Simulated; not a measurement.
Entries from a set of simulations; values are calculated unless marked as measured.

```json
{"subject": "1T-SnO2 monolayer in a perpendicular field", "lattice_ang": [[3.2155, 0.0, 0.0], [-1.6078, 2.7847, -0.0], [0.0, 0.0, 20.0311]], "atoms": [["O", 0.6667, 0.3333, 0.4493], ["Sn", 1.0, 0.0, 0.5], ["O", 0.3333, 0.6667, 0.5507]], "method": "plane-wave DFT, PBE-D3(BJ), built-in PAW (and 4 further levels or steps)", "program": "unnamed code", "settings_of_one_run": "cutoff 420 eV, 18×18×1 k-mesh, smearing width 0.02585 eV, 1 layers, stack 1T-SnO2 monolayer", "cost": "13 runs, 4.9 min in all on 2 threads of Arm Neoverse V2, shared host (the runs of this entry)", "notes": "The program’s warnings: xc potential rough in thin density. Semilocal functionals give gaps that are too small, and excitons are not included. The field series itself is without spin-orbit coupling.", "results": {"gap_without_field": "2.68 eV", "ionisation_energy_upper_face": "8.35 eV", "electron_affinity_upper_face": "5.67 eV", "equivalent_conductor_thickness_atoms_held": "3.00 Å", "equivalent_conductor_thickness_atoms_relaxed": "3.42 Å"}}
```

```json
{"subject": "1T-SrCl2 monolayer in a perpendicular field", "lattice_ang": [[4.3988, 0.0, 0.0], [-2.1994, 3.8095, -0.0], [0.0, 0.0, 20.8279]], "atoms": [["Cl", 0.6667, 0.3333, 0.4321], ["Sr", 0.0, 1.0, 0.5], ["Cl", 0.3333, 0.6667, 0.5679]], "method": "plane-wave DFT, PBE-D3(BJ), built-in PAW (and 2 further levels or steps)", "program": "unnamed code", "settings_of_one_run": "cutoff 420 eV, 12×12×1 k-mesh, smearing width 0.05 eV, 1 layers, stack 1T-SrCl2 monolayer", "cost": "11 runs, 5.7 min in all on 2 threads of Arm Neoverse V2, shared host (the runs of this entry)", "notes": "The program’s warnings: xc potential rough in thin density. Semilocal functionals give gaps that are too small, and excitons are not included. Spin-orbit coupling is left out.", "results": {"gap_without_field": "5.86 eV", "ionisation_energy_upper_face": "8.01 eV", "electron_affinity_upper_face": "2.15 eV", "equivalent_conductor_thickness_atoms_held": "3.47 Å", "equivalent_conductor_thickness_atoms_relaxed": "4.31 Å"}}
```

[Logs are printed without paths, hosts, clocks, repeated set-up lines and the standing remarks that a program may print on its own settings, such as how far it seeks lower states.]

[Hosts, paths, dates, database ids (printed as entryN), source tags and the programs' standing remarks are cut or masked in the printed files.]

[Maps of the electrostatic potential energy from the program leave out the sawtooth potential of an applied field or a dipole correction, so their vacuum need not be flat; planar profiles and work functions include it.]
